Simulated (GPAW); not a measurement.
Computed results, one entry a study.

**Ballistic transport through a carbon nanotube (4, 4); one C replaced by N, cheap and dear**

The cell holds 192 atoms: 191 C and 1 N. Cell: a = 13.424 Å, b = 13.424 Å, c = 29.514 Å, α = 90.0°, β = 90.0°, γ = 90.0°. Regions: left lead, 80 atoms (80 C); channel, 32 atoms (31 C and 1 N); right lead, 80 atoms (80 C). Vacuum lies along a and b. The structure is stacked along c, and the current runs across the ab planes.

- method: GPAW LCAO, PAW setups; Landauer transmission from Green's functions with principal layers (ASE), zero bias (and 1 further level or step)
- program: GPAW 26.7.0
- settings of one run: szp(dzp) basis, PBE, grid spacing 0.18 Å, smearing width 0.1 eV, energies (-2, 2, 0.05) eV, broadening 0.0001 eV, 1×1×3 SCF mesh, 15 k-points along the leads, period 7.37854 Å, temperature 77 K, bias (0.1, 0.2, 0.5, 1, 1.5, 2) V, repeats 2
- cost: 4 runs, 2.3 h in all on 1 thread of Arm Neoverse V1, shared host (the runs of this entry)
- notes: The geometry was built from estimated bond lengths and not relaxed, so the numbers describe this model structure. The run had no spin polarisation, so a magnetic state, which chains and small molecules with open shells often have, wasn’t tested. The currents use the zero-bias T(E) throughout, which holds only while the bias is small against the distance to the nearest feature.
- conductance: 1.81 G₀
- transmission at the Fermi level, mean of the spins: 1.81
- thermopower: about 0 (under 1.5 μV/K)

In the szp basis the junction conducts 1.81 G₀ at 77 K, with T = 1.81 a spin at the Fermi level; the sz basis reaches that conductance within 10 %. At the Fermi level two eigenchannels carry the current (1.00 and 0.81).

[Hosts, paths, dates, database ids (printed as entryN), source tags and the programs' standing remarks are cut or masked in the printed files.]
